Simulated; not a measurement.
Records of electronic-structure calculations.

### 1T-CrSTe bilayer (AA) in a perpendicular field

The cell holds 6 atoms: 2 Te, 2 Cr and 2 S. Cell: a = 3.449 Å, b = 3.449 Å, c = 27.132 Å, α = 90.0°, β = 90.0°, γ = 120.0°. Regions: layer 1: 1T-CrSTe, 3 atoms (1 Te, 1 Cr and 1 S); layer 2: 1T-CrSTe, 3 atoms (1 Te, 1 Cr and 1 S). Vacuum lies along c.

| Item | Value |
| --- | --- |
| method | plane-wave DFT, PBE-D3(BJ), built-in PAW (and 1 further level or step) |
| program | unnamed code |
| settings of one run | cutoff 420 eV, 18×18×1 k-mesh, smearing width 0.05 eV, collinear spin, 2 layers, stack 1T-CrSTe bilayer (AA), starting moments -0.11 2.31 -0.08 0.12 -2.29 0.08 μB |
| cost | 9 runs, 18 min in all on 4 threads of Intel Xeon Platinum 8259CL at 2.50GHz (Skylake/Cascade Lake), shared host (the runs of this entry) |
| notes | In doubt: warnings of the run leave room for a lower electronic state, so energies may not be the lowest and differences between runs may mislead. The run is spin-polarised, with a total moment of 0.06 μB a cell (absolute 5.97). The program’s warnings: dispersion switch in reach, other magnetic order and xc potential rough in thin density. There is no gap over 0.03 eV, with or without the field. Spin-orbit coupling is left out, which matters for the bands of elements this heavy. The program flags that a lower electronic or magnetic state may exist in some of these runs, so differences between them are in doubt. |
| gap without field | none |
| work function, upper face | 5.58 eV |
| step between the vacuum levels | 0.859 eV |
| equivalent conductor thickness, atoms held | 11.5 Å |

The induced dipole equals that of a perfect conductor 11.49 Å thick, while the outer atoms lie 9.13 Å apart. The two faces differ: the vacuum level above lies 0.86 eV higher than the one below.

[Hosts, paths, dates, database ids (printed as entryN), source tags and the programs' standing remarks are cut or masked in the printed files.]

[Maps of the electrostatic potential energy from the program leave out the sawtooth potential of an applied field or a dipole correction, so their vacuum need not be flat; planar profiles and work functions include it.]
